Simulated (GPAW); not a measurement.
# Calculated records

**NbSi2As4 monolayer: work function by functional and basis**

The cell holds 7 atoms: 4 As, 2 Si and 1 Nb. Cell: a = 3.680 Å, b = 3.680 Å, c = 26.034 Å, α = 90.0°, β = 90.0°, γ = 120.0°. Vacuum lies along c.

```
method                              : GPAW, PAW setups; slab in vacuum (and 2 further levels or steps)
program                             : GPAW 26.7.0
settings of one run                 : mode pw, cutoff 400 eV, PBE, k mesh (9, 9), fermi-dirac smearing, smearing width 0.05 eV, nbands 200, dipole on, probe 5.8 Å, vac 8 Å, collinear spin, starting moments 0 0 0 1 0 0 0 μB
cost                                : 10 runs, 2.1 h in all on 1 thread of Arm Neoverse V1, shared host (the runs of this entry)
notes                               : One magnetic start was tried; another order may lie lower. The layer’s cell and atoms come from the relaxation; spin-orbit coupling and temperature are left out.
work function, upper and lower face : 5.005 and 4.996 eV
dipole along the normal             : -7.5e-4 e Å
```

With plane waves and PBE the work function is 5.01 eV on the upper face and 5.00 eV on the lower. Over the sound runs of the table the upper face's work function spans 4.797 (lcao) to 5.306 eV (vdW-DF2).

[Logs are printed without paths, hosts, clocks, repeated set-up lines and the standing remarks that a program may print on its own settings, such as how far it seeks lower states.]

[Hosts, paths, dates, database ids (printed as entryN), source tags and the programs' standing remarks are cut or masked in the printed files.]
